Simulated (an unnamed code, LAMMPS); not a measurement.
# Molecular dynamics of a frame of 29TiO2-71ZrO2 (mol %) from 2000 K, run at 600 K with crystalline order left by the classical run (105 atoms), part 2 of 2

Wanted: a short trajectory of a frame of 29TiO2-71ZrO2 (mol %) from 2000 K, run at 600 K with crystalline order left by the classical run (105 atoms) with its pair distributions.

unnamed code; Kohn-Sham DFT, PBE, PAW (set soft_2), plane waves.

The cell: 10 Ti, 25 Zr and 70 O. The network of bonds at the start is that of the classical potential that made the cell. The cell was made at 2000 K but the dynamics is set to 600 K: the trajectory isn't one at 2000 K. Only the Γ point is sampled, in a cell whose shortest periodic width is 11 Å.

So far. Step 3 (Dynamics started at 600 K): Over the second half of 123 fs the temperature averages 1025 K with swings of 53 K r.m.s. The conserved energy stays within 0.20 meV/atom, peak to peak. From first frame to last Ti has the largest mean square displacement, 0.27 Å² at the end; the farthest move is 0.86 Å. The mean temperature of 1025 K lies well off the 600 K of the input, so the thermostat hasn't yet brought the run to equilibrium.

### Step 4. Local order late in the run

The g(r) is a mean over the second half; what follows it is taken at the last frame.

Density 4.70 g/cm³, 13.05 Å³ an atom.

Mean of 14 frames. g(r), total and by pair (bins of 0.2 Å):

```tsv
r (Å)	total	O-O	O-Zr	O-Ti	Zr-Zr	Zr-Ti	Ti-Ti
1.60	0.05	0.00	0.00	0.36	0.00	0.00	0.00
1.80	0.67	0.00	0.25	4.68	0.00	0.00	0.00
2.00	1.48	0.00	3.48	2.94	0.00	0.00	0.00
2.20	1.40	0.03	3.86	1.25	0.00	0.00	0.00
2.40	0.90	0.54	1.88	0.51	0.00	0.00	0.00
2.60	1.08	1.69	0.83	0.48	0.00	0.00	0.00
2.80	1.35	2.53	0.53	0.49	0.00	0.00	0.00
3.00	0.97	1.76	0.34	0.50	0.00	0.27	0.00
3.20	0.77	1.32	0.15	0.41	0.07	1.46	1.63
3.40	0.72	0.98	0.14	0.46	1.78	1.31	2.73
3.60	0.94	0.80	0.44	0.85	3.58	2.69	1.41
3.80	1.08	0.83	0.78	0.85	3.75	2.67	2.63
4.00	1.12	0.81	1.18	1.16	2.36	2.13	1.79
4.20	1.11	0.90	1.41	1.29	0.57	1.07	1.51
4.40	1.21	0.87	1.66	1.88	0.53	0.58	0.57
4.60	1.10	0.77	1.69	1.55	0.21	0.27	0.44
4.80	0.89	0.80	1.17	0.96	0.19	0.48	0.21
5.00	0.85	0.88	0.91	0.90	0.55	0.42	0.18
5.20	0.85	0.96	0.72	0.75	0.78	0.66	1.97
5.40	0.95	1.15	0.82	0.76	0.70	0.90	0.61
```

Bonds by pair of elements; cutoffs follow the first minimum of g(r), held within bounds set by covalent radii, and pairs that aren't listed don't count as bonded:

```tsv
pair A-B	cutoff (Å)	bonds	mean length (Å)	spread (Å)	shortest (Å)	B about A	A about B
O-Zr	2.82	167	2.24	0.21	1.84	2.39	6.68
O-Ti	2.64	50	2.00	0.227	1.63	0.714	5
```

How many atoms have how many bonded neighbours:

```tsv
element	mean	2	3	4	5	6	7	8
O	3.1	9	45	16	0	0	0	0
Ti	5	0	0	2	6	2	0	0
Zr	6.68	0	0	0	0	10	13	2
```

Bond angles, per cent of each kind in bins of 5°:

```tsv
angle (°)	O-Zr-O	Zr-O-Zr	O-Ti-O	Ti-O-Zr
50–55	0.2	0.0	0.0	0.0
55–60	0.4	0.0	0.0	0.0
60–65	3.1	0.0	0.0	0.0
65–70	6.7	0.0	2.9	0.0
70–75	11.7	0.0	5.9	0.0
75–80	9.6	0.0	8.8	0.0
80–85	9.0	0.7	4.9	1.2
85–90	6.7	1.4	8.8	2.4
90–95	5.4	3.4	8.8	2.4
95–100	5.4	8.2	9.8	9.4
100–105	2.3	13.6	6.9	16.5
105–110	2.9	17.0	10.8	11.8
110–115	5.0	15.6	5.9	7.1
115–120	3.3	16.3	1.0	14.1
120–125	4.6	6.8	2.9	8.2
125–130	3.8	6.8	5.9	8.2
130–135	2.5	4.8	2.9	7.1
135–140	2.5	2.7	2.0	4.7
140–145	1.7	1.4	2.9	3.5
145–150	1.7	0.0	2.0	1.2
150–155	4.0	0.0	0.0	1.2
155–160	2.7	0.7	2.0	1.2
160–165	1.5	0.7	2.0	0.0
165–170	2.1	0.0	1.0	0.0
170–175	0.8	0.0	2.0	0.0
175–180	0.4	0.0	0.0	0.0
```

Bond angles (no mean is given where the spread exceeds 20°):

```tsv
angle	count	mean (°)	spread (°)
O-Zr-O	479	-	-
Zr-O-Zr	147	113	13.1
O-Ti-O	102	-	-
Ti-O-Zr	85	115	15.6
Ti-O-Ti	8	121	10.5
```

Bond length by coordination (bonds to H left out):

```tsv
element	coordination	atoms	mean bond length (Å)
O	2	9	1.96
O	3	45	2.16
O	4	16	2.30
Ti	4	2	1.91
Ti	5	6	1.99
Ti	6	2	2.12
Zr	6	10	2.19
Zr	7	13	2.26
Zr	8	2	2.34
```

For some of the pairs, g(r) has its first main peak near 2.8 Å (O-O), 2.1 Å (O-Zr), 1.9 Å (O-Ti) and 3.7 Å (Zr-Zr). With the cutoffs above, 64 % of O atoms have 3, 60 % of Ti atoms have 5 and 52 % of Zr atoms have 7 bonded neighbours.

### Step 5. Single point at the last frame

The last frame is solved once more, with the analyses that the dynamics left out.

The input, input.yaml:

```yaml
crystal:
  lattice:
    - [11.1063, 0.0, 0.0]
    - [0.0, 11.1063, 0.0]
    - [0.0, 0.0, 11.1063]
  atoms:
    - { symbol: Ti, position: [0.20201, 0.84159, 0.7615] }
    - { symbol: Ti, position: [0.19331, 0.50805, 0.82907] }
    - { symbol: Ti, position: [0.51064, 0.83111, 0.84508] }
    - { symbol: Ti, position: [0.27355, 0.67472, 0.04604] }
    - { symbol: Ti, position: [0.499, 0.81616, 0.33026] }
    - { symbol: Ti, position: [0.17063, 0.46952, 0.36526] }
    - { symbol: Ti, position: [0.02789, 0.92673, 0.00477] }
    - { symbol: Ti, position: [0.33544, 0.29513, 0.5544] }
    - { symbol: Ti, position: [0.58397, 0.6292, 0.11957] }
    - { symbol: Ti, position: [0.94906, 0.33798, 0.1067] }
    - { symbol: Zr, position: [0.50348, 0.14854, 0.2943] }
    - { symbol: Zr, position: [0.49793, 0.15039, 0.8568] }
    - { symbol: Zr, position: [0.97344, 0.62609, 0.09764] }
    - { symbol: Zr, position: [0.35648, 0.33765, 0.07946] }
    - { symbol: Zr, position: [0.83674, 0.504, 0.853] }
    - { symbol: Zr, position: [0.15195, 0.82693, 0.28917] }
    - { symbol: Zr, position: [0.66637, 0.34497, 0.59292] }
    - { symbol: Zr, position: [0.32997, 0.02533, 0.57376] }
    - { symbol: Zr, position: [0.29277, 0.68182, 0.51817] }
    - { symbol: Zr, position: [0.83689, 0.18377, 0.80287] }
    - { symbol: Zr, position: [0.51532, 0.54538, 0.8534] }
    - { symbol: Zr, position: [0.18968, 0.18925, 0.84986] }
    - { symbol: Zr, position: [0.65427, 0.36314, 0.08626] }
    - { symbol: Zr, position: [0.67859, 0.00409, 0.05225] }
    - { symbol: Zr, position: [0.83915, 0.85781, 0.78972] }
    - { symbol: Zr, position: [0.81017, 0.15689, 0.33739] }
    - { symbol: Zr, position: [0.14974, 0.17581, 0.29802] }
    - { symbol: Zr, position: [0.65039, 0.69007, 0.54453] }
    - { symbol: Zr, position: [0.85816, 0.49191, 0.37567] }
    - { symbol: Zr, position: [0.02049, 0.33257, 0.59467] }
    - { symbol: Zr, position: [0.82183, 0.8134, 0.30099] }
    - { symbol: Zr, position: [0.00707, 0.00729, 0.53085] }
    - { symbol: Zr, position: [0.65214, 0.01785, 0.60071] }
    - { symbol: Zr, position: [0.98108, 0.66203, 0.60574] }
    - { symbol: Zr, position: [0.32256, 0.0105, 0.09504] }
    - { symbol: O, position: [0.48281, 0.34854, 0.57443] }
    - { symbol: O, position: [0.66178, 0.80881, 0.39626] }
    - { symbol: O, position: [0.17156, 0.64065, 0.92363] }
    - { symbol: O, position: [0.3218, 0.82269, 0.37713] }
    - { symbol: O, position: [0.19011, 0.30368, 0.65251] }
    - { symbol: O, position: [0.17892, 0.00881, 0.23937] }
    - { symbol: O, position: [0.34242, 0.1695, 0.18876] }
    - { symbol: O, position: [0.55122, 0.7139, 0.73775] }
    - { symbol: O, position: [0.49702, 0.98332, 0.48245] }
    - { symbol: O, position: [0.3645, 0.18425, 0.42536] }
    - { symbol: O, position: [0.02608, 0.47773, 0.73035] }
    - { symbol: O, position: [0.65294, 0.49751, 0.74604] }
    - { symbol: O, position: [0.63075, 0.14905, 0.15697] }
    - { symbol: O, position: [0.15103, 0.02227, 0.99356] }
    - { symbol: O, position: [0.35055, 0.52005, 0.76854] }
    - { symbol: O, position: [0.66537, 0.88084, 0.90066] }
    - { symbol: O, position: [0.96289, 0.47079, 0.21563] }
    - { symbol: O, position: [0.47448, 0.68885, 0.24073] }
    - { symbol: O, position: [0.04321, 0.84378, 0.86505] }
    - { symbol: O, position: [0.9887, 0.45717, 0.98539] }
    - { symbol: O, position: [0.84793, 0.67799, 0.72086] }
    - { symbol: O, position: [0.01955, 0.19078, 0.85254] }
    - { symbol: O, position: [0.36327, 0.18758, 0.67787] }
    - { symbol: O, position: [0.68647, 0.13219, 0.92457] }
    - { symbol: O, position: [0.50257, 0.69398, 0.95785] }
    - { symbol: O, position: [0.51142, 0.99833, 0.74403] }
    - { symbol: O, position: [0.07802, 0.23582, 0.13842] }
    - { symbol: O, position: [0.78961, 0.01812, 0.45706] }
    - { symbol: O, position: [0.30643, 0.83106, 0.12223] }
    - { symbol: O, position: [0.1606, 0.65156, 0.40466] }
    - { symbol: O, position: [0.86841, 0.96144, 0.95421] }
    - { symbol: O, position: [0.64625, 0.51114, 0.97551] }
    - { symbol: O, position: [0.16287, 0.63677, 0.15802] }
    - { symbol: O, position: [0.8717, 0.64675, 0.23783] }
    - { symbol: O, position: [0.84374, 0.34847, 0.69923] }
    - { symbol: O, position: [0.32274, 0.84491, 0.62183] }
    - { symbol: O, position: [0.29536, 0.83672, 0.87423] }
    - { symbol: O, position: [0.87972, 0.32437, 0.42836] }
    - { symbol: O, position: [0.8576, 0.66181, 0.95867] }
    - { symbol: O, position: [0.84156, 0.67194, 0.45728] }
    - { symbol: O, position: [0.50821, 0.36357, 0.18308] }
    - { symbol: O, position: [0.29258, 0.46759, 0.4687] }
    - { symbol: O, position: [0.79701, 0.02199, 0.73018] }
    [... 21 atom lines left out ...]
    - { symbol: O, position: [0.64456, 0.2103, 0.40261] }
    - { symbol: O, position: [0.22749, 0.37858, 0.22409] }
    - { symbol: O, position: [0.99832, 0.10906, 0.35858] }
    - { symbol: O, position: [0.6848, 0.52168, 0.18493] }
    - { symbol: O, position: [0.33596, 0.16515, 0.97871] }
    - { symbol: O, position: [0.80604, 0.3386, 0.93421] }
kpoints:
  mp_grid: { grid: [1, 1, 1] }
hamiltonian:
  xc: pbe
scf:
  occupations: { method: fermi_dirac, width: 0.05 }
output:
  forces: true
  stress: true
  populations: true
  dos:
    method: { smearing: { sigma: 0.1 } }
    de: 0.1
    projected: { site_lists: { O: [O], Ti: [Ti], Zr: [Zr] } }
  eigenvalues: true
  write_density: true
  write_potential: true
  volumetric_format: npy
```

The run is started by

```bash
$ dft run input.yaml --threads 4 --pin off --max-ram 8192MiB --backend cpu --events-out ev --progress --plain --runs-dir out
```

Numbers of over 12 decimals in the logs are rounded to 6 here.

What it wrote:

```text
[...]
Crystal: 105 atoms, lattice volume = 1369.961 Å³
Basis set: ecut = 420 eV, 26865 PW (Γ), exchange–correlation on 150×150×150 points (8 copies of the dense FFT grid, shifted against one another)
Bands: 525, of which v1, the nominal top of the filled ones, is band 420 counted from 1 (419 counted from 0)
Symmetry: 1 space group operations
[...]
k-points: 1
[...]
SCF iter   1: F=—  HF=-169459.590499 eV  |F-HF|=—  |Δ(HF+E_count)|=         —  Δρ=4.52e-3  dr2=2.86e-1  ethr=1.77e-3  ⟨swp⟩=4.0  Hψ=1942  notcnv=0  defer=31
[...]
SCF iter  12: F=-169459.560397 eV  HF=-169459.560397 eV  |F-HF|=5.82e-9  |Δ(HF+E_count)|=   1.47e-7  Δρ=2.17e-6  dr2=7.50e-8  ethr=1.19e-11  ⟨swp⟩=15.0  Hψ=3754  notcnv=0
SCF 1 converged in 12 iterations: F = -169459.560397 eV  dr2 = 7.50e-8
[...]
SCF converged after 12 iterations
Free energy (F): -169459.560397 eV
[...]
Internal energy: -169459.560397 eV  (E = F + TS)
E sigma→0 (E₀):  -169459.560397 eV
Fermi energy:    9.642335 eV
[...]
--- Forces (eV/Å), atoms counted from 1 ---
  atom   1  Ti    -2.25781589     1.38684794    -2.72536515
  atom   2  Ti    -0.12558921    -1.61660713    -0.35788350
  atom   3  Ti     1.85066947    -0.22832299     0.26134732
  atom   4  Ti     1.83229381     0.00014925     2.08652926
  atom   5  Ti    -1.50594644     0.70242007    -0.13256784
  atom   6  Ti     0.71110053    -1.47434970    -1.46396068
  atom   7  Ti    -2.09903424    -1.88713284     0.25274051
  atom   8  Ti     0.39421552     1.84035409    -1.31457589
  atom   9  Ti     0.22089202     1.60014464    -0.38499547
  atom  10  Ti     2.01518595     0.81206703    -0.98527817
  atom  11  Zr    -0.03350402    -0.91936686     0.22756380
  atom  12  Zr     0.82458071    -0.58972895    -0.37231311
  atom  13  Zr     0.87189273    -0.55453820    -1.23843558
  atom  14  Zr    -1.56485550     1.42781600     0.42163079
[...]
atom 104  O     -0.45112640     1.11411023    -2.83753685
  atom 105  O     -0.25575241    -0.80552409     0.47914047
  max |Σ_I F_I| component: 1.11e-4 eV/Å
--- Stress (GPa, compression-positive) ---
       -5.198633       1.002554       0.775421
        1.002554      -6.022977      -0.928552
        0.775421      -0.928552      -7.019860
  P = ⅓ Tr σ = -6.0805 GPa (-60.805 kbar)
--- Band table (eV) ---
[...]
--- Löwdin populations: 105 sites ---
  site symbol       q [e]
     0     Ti     10.7050
     1     Ti     10.6495
     2     Ti     10.6417
[...]
104      O      6.7246
  spilling = 0.004220 (of n_electrons = 840.000000)
```

The job ended after 12 s (4 threads of AMD EPYC 9R45, shared host; peak memory 2.2 GiB; 46 s of CPU time).

Read from the output:

```
free energy                                      : -169459.5604 eV
free energy per atom                             : -1613.9006 eV/atom
SCF cycles                                       : 12
pressure                                         : -6.08 GPa
r.m.s. force component                           : 1.093 eV/Å
longest force                                    : 4.173 eV/Å
Fermi energy                                     : 9.642 eV
gap (highest filled to lowest empty level) : 2.543 eV
spilling of the projection                       : 0.00422
```

Neighbours are counted within 2.82 Å (O-Zr), 2.64 Å (O-Ti), the cutoffs taken from the dynamics.

Length of the force by element and coordination:

```tsv
element	coordination	atoms	mean length of the force (eV/Å)	spread	least	most
O	all	70	1.66	0.789	0.277	3.97
O	2	9	1.62	0.610	0.428	2.51
O	3	45	1.63	0.802	0.416	3.97
O	4	16	1.75	0.833	0.277	3.25
Ti	all	10	2.32	0.646	1.66	3.80
Ti	4	2	2.25	0.587	1.66	2.83
Ti	5	6	2.52	0.661	1.66	3.80
Ti	6	2	1.77	0.108	1.67	1.88
Zr	all	25	1.64	0.788	0.475	4.17
Zr	6	10	2.13	0.878	0.751	4.17
Zr	7	13	1.32	0.442	0.709	2.16
Zr	8	2	1.27	0.797	0.475	2.07
```

Löwdin charges by element and coordination (they lack the spilled electrons, 0.034 e an atom on average):

```tsv
element	coordination	atoms	mean charge (e)	spread	least	most
O	all	70	-0.662	0.049	-0.761	-0.546
O	2	9	-0.605	0.0419	-0.674	-0.546
O	3	45	-0.657	0.0401	-0.716	-0.547
O	4	16	-0.705	0.0348	-0.761	-0.644
Ti	all	10	1.32	0.0312	1.27	1.38
Ti	4	2	1.33	0.0172	1.32	1.35
Ti	5	6	1.30	0.017	1.27	1.32
Ti	6	2	1.37	0.0096	1.36	1.38
Zr	all	25	1.47	0.0375	1.40	1.53
Zr	6	10	1.47	0.0419	1.40	1.53
Zr	7	13	1.47	0.0319	1.40	1.51
Zr	8	2	1.48	0.0453	1.43	1.52
```

States in the cell by windows of 1 eV, zero at the Fermi level; the larger projections on atomic orbitals stand beside the total:

```tsv
from (eV)	to (eV)	total	O p	Zr d	Ti d
-14	-7	0.0	0.0	0.0	0.0
-7	-6	12.0	8.4	2.5	0.3
-6	-5	87.7	62.1	15.8	5.9
-5	-4	95.3	72.2	12.1	6.5
-4	-3	95.0	78.5	8.0	4.5
-3	-2	94.9	84.2	5.2	2.6
-2	-1	35.2	32.2	1.3	0.9
-1	1	0.0	0.0	0.0	0.0
1	2	39.9	4.7	9.8	24.0
2	3	74.9	9.7	38.3	22.5
```

Between -26 and -14 eV lie 140 more states.

The stored curve holds about 560 of the 840 electrons; the rest, give or take the few that broadening carries across the Fermi level, lie in deeper levels below its range.

The levels nearest the highest filled one (over half full), pooled over k-points and spins:

```tsv
level less the highest filled one (eV)	occupation
-0.346	2
-0.279	2
-0.268	2
-0.205	2
-0.113	2
0	2
2.54	0
2.64	0
2.74	0
2.79	0
2.80	0
2.84	0
```

Electrostatic potential energy in the bc plane at fractional x = 0.496, with atoms of Ti and Zr and O within 0.2 Å of it. With pseudopotentials it is smooth inside the atoms' cores, unlike the true potential.

Values in eV, 13 rows by 16 columns, each cell a mean:
```
-24   0  -7   2   8 -19  -6   9  -1   1 -14 -32   4   4   9  -5
  8 -22 -44 -27   6  -9  -1  -5 -41 -35   0   3 -13 -27 -10  10
 -6 -10 -30 -13   9  14  12   1 -27 -21   5   7  -9 -22  -6   0
-21   9   9  10  13  14  14  12   9  10  11   0   9   9  11 -12
 11  12  13  14  13   3  10  15  14  14  14  14  14  14  14  12
  9  12  13  14   7 -30  -8  15  15  14   8   5  14  14  14   9
-17  13  13  14  14   9  13  15  15  14 -16 -28  10  13  11 -27
  6   9   5   9  13  14  15  16  16  15  11   6  -1  -5   7   3
  9 -16 -37 -18   8  14  15  16  16  15  14   6 -24 -29  -5  12
 -6 -19 -41 -22   8   8  10  15  15  14  -9 -23  -7 -11   0 -24
  2   8   2   7  10 -24 -20  13  13   9  -1  -3  12  12  10 -13
 13  13  13  12  11   4   6  13  11   5   2  10  14  14  14  13
 -6  11  12  11  11  10  11  12  12  10   6   3  14  14  14   4
```
Columns run along b (11.1 Å; values clipped at the 3rd and 97th percentile), rows up along c (11.1 Å). Atoms in or near the plane, at fractional coordinates: Ti at (0.83, 0.85), Ti at (0.82, 0.33), Zr at (0.15, 0.29), Zr at (0.15, 0.86), O at (0.35, 0.57), O at (0.98, 0.48), O at (0.69, 0.96), O at (0.00, 0.74), O at (0.36, 0.18), O at (0.97, 0.23), O at (0.69, 0.49), O at (0.35, 0.92), O at (0.01, 0.98).

Valence density in the bc plane at fractional x = 0.496, with atoms of Ti and Zr and O within 0.2 Å of it. It is the smooth field of the valence electrons, not physical close to the nuclei.

Values in e/Å³, 13 rows by 16 columns, each cell a mean:
```
3.7 0.8 0.7 0.3 0.5 3.2 1.9 0.2 0.4 0.5 2.6 4.9 0.7 0.2 0.2 1.8
0.4 1.7 3.6 2.1 0.5 2.2 1.4 0.8 3.3 2.8 0.7 0.8 2.0 5.8 1.3 0.2
1.7 1.1 2.3 1.1 0.1 0.1 0.1 0.4 2.1 1.7 0.4 0.6 1.5 4.2 1.0 1.3
3.5 0.4 0.1 0.1 0.0 0.0 0.0 0.0 0.1 0.1 0.4 1.2 0.5 0.1 0.2 2.5
0.3 0.1 0.0 0.1 0.2 1.1 0.5 0.1 0.0 0.0 0.1 0.2 0.1 0.0 0.1 0.2
0.4 0.1 0.0 0.1 0.7 4.6 2.1 0.1 0.0 0.1 0.6 0.9 0.2 0.0 0.1 0.5
3.1 0.2 0.0 0.0 0.2 0.6 0.3 0.0 0.0 0.2 2.9 4.3 0.5 0.1 0.5 4.3
0.8 0.2 0.2 0.1 0.0 0.0 0.0 0.0 0.0 0.1 0.4 0.6 0.6 0.9 0.3 1.1
0.2 1.2 2.9 1.4 0.1 0.0 0.0 0.0 0.0 0.0 0.2 0.4 4.4 7.3 0.8 0.3
1.8 1.5 3.3 1.6 0.2 0.6 0.5 0.1 0.0 0.1 2.1 3.5 1.5 1.8 1.0 4.0
1.2 0.2 0.3 0.2 0.4 3.8 3.4 0.3 0.0 0.1 1.1 1.5 0.2 0.1 0.5 2.8
0.1 0.1 0.1 0.0 0.2 0.8 0.7 0.1 0.1 0.2 0.3 0.1 0.0 0.0 0.1 0.1
1.9 0.4 0.1 0.0 0.1 0.3 0.2 0.1 0.1 0.1 0.6 1.0 0.2 0.0 0.1 1.0
```
Columns run along b (11.1 Å), rows up along c (11.1 Å). Atoms in or near the plane, at fractional coordinates: Ti at (0.83, 0.85), Ti at (0.82, 0.33), Zr at (0.15, 0.29), Zr at (0.15, 0.86), O at (0.35, 0.57), O at (0.98, 0.48), O at (0.69, 0.96), O at (0.00, 0.74), O at (0.36, 0.18), O at (0.97, 0.23), O at (0.69, 0.49), O at (0.35, 0.92), O at (0.01, 0.98).

Mean Löwdin charges: O -0.66, Ti +1.32, Zr +1.47 e (they miss 0.42 % of the electrons, so they add up to more than the cell's charge). The largest share in the top eV of filled states is O p (92 % of the projected weight), and in the lowest eV of empty states Ti d (57 % of the projected weight).

A closer look about O83, which has 4 bonded neighbours where the commonest count for O is 3: 10 atoms, nearest first, numbered in the order of the input, with positions taken from that point.

```tsv
atom	x	y	z	distance (Å)	bonds	Löwdin charge (e)	Fx	Fy	Fz (eV/Å)
O83	0.00	0.00	0.00	0.00	4	-0.69	-0.60	1.46	-1.22
Zr30	0.12	-1.79	1.08	2.10	7	1.43	-0.37	0.86	-0.07
Zr29	-1.68	-0.02	-1.35	2.16	6	1.47	-0.94	2.04	-0.04
Zr34	-0.32	1.87	1.20	2.24	6	1.41	-1.77	-1.05	-1.30
Ti6	1.79	-0.27	-1.47	2.33	5	1.32	0.71	-1.47	-1.46
O73	-1.44	-1.88	-0.77	2.49	3	-0.68	-1.12	-2.05	0.25
O95	1.33	-1.99	-0.82	2.53	3	-0.65	-0.53	-0.32	0.85
O46	0.18	-0.18	2.59	2.60	4	-0.75	0.88	1.16	1.17
O65	1.68	1.75	-1.03	2.63	3	-0.68	-0.64	0.51	-0.78
O75	-1.87	1.98	-0.45	2.75	4	-0.74	0.15	0.05	1.13
```

The column of bonds counts only the pairs O-Zr within 2.82 Å, O-Ti within 2.64 Å; other neighbours, such as metal atoms beside each other in a compound, aren't counted, and periodic images can show an atom twice.

### Step 6. Outcome

| Property | Result |
| --- | --- |
| mean temperature, second half | 1025 K |
| temperature swing, second half | 53.28 K |
| slope of the conserved energy against time, by least squares | -0.5993 meV/atom/ps |
| free energy per atom | -1613.9006 eV/atom |
| pressure | -6.08 GPa |
| r.m.s. force component | 1.093 eV/Å |
| gap (highest filled to lowest empty level) | 2.543 eV |
| wall time of the 2 DFT runs | 9.2 min |

Over the second half of 123 fs the temperature averages 1025 K with swings of 53 K r.m.s. The conserved energy stays within 0.20 meV/atom, peak to peak. The mean temperature of 1025 K lies well off the 600 K of the input, so the thermostat hasn't yet brought the run to equilibrium. The count of bonds goes from 225 in the first frame to 217 in the last, by one set of cutoffs: 21 pairs passed out of them and 13 came within. The run spans 0.12 ps, too short for its means to be equilibrium values. With the cutoffs above, 64 % of O atoms have 3, 60 % of Ti atoms have 5 and 52 % of Zr atoms have 7 bonded neighbours. The highest filled and lowest empty levels differ by 2.54 eV (at Γ alone); a semilocal functional tends to put such gaps too low. In a disordered cell it changes from sample to sample, and tail or defect levels can set it.

**Limits.** The network of bonds at the start is that of the classical potential that made the cell; in DFT 21 of its 225 bonded pairs passed out of the cutoffs and 13 came within them. The pressure of -6.1 GPa is that of one thermal frame at a volume set beforehand, without the kinetic term.

[Logs are printed without paths, hosts, clocks, repeated set-up lines and the standing remarks that a program may print on its own settings, such as how far it seeks lower states.]

[Hosts, paths, dates, database ids (printed as entryN), source tags and the programs' standing remarks are cut or masked in the printed files.]
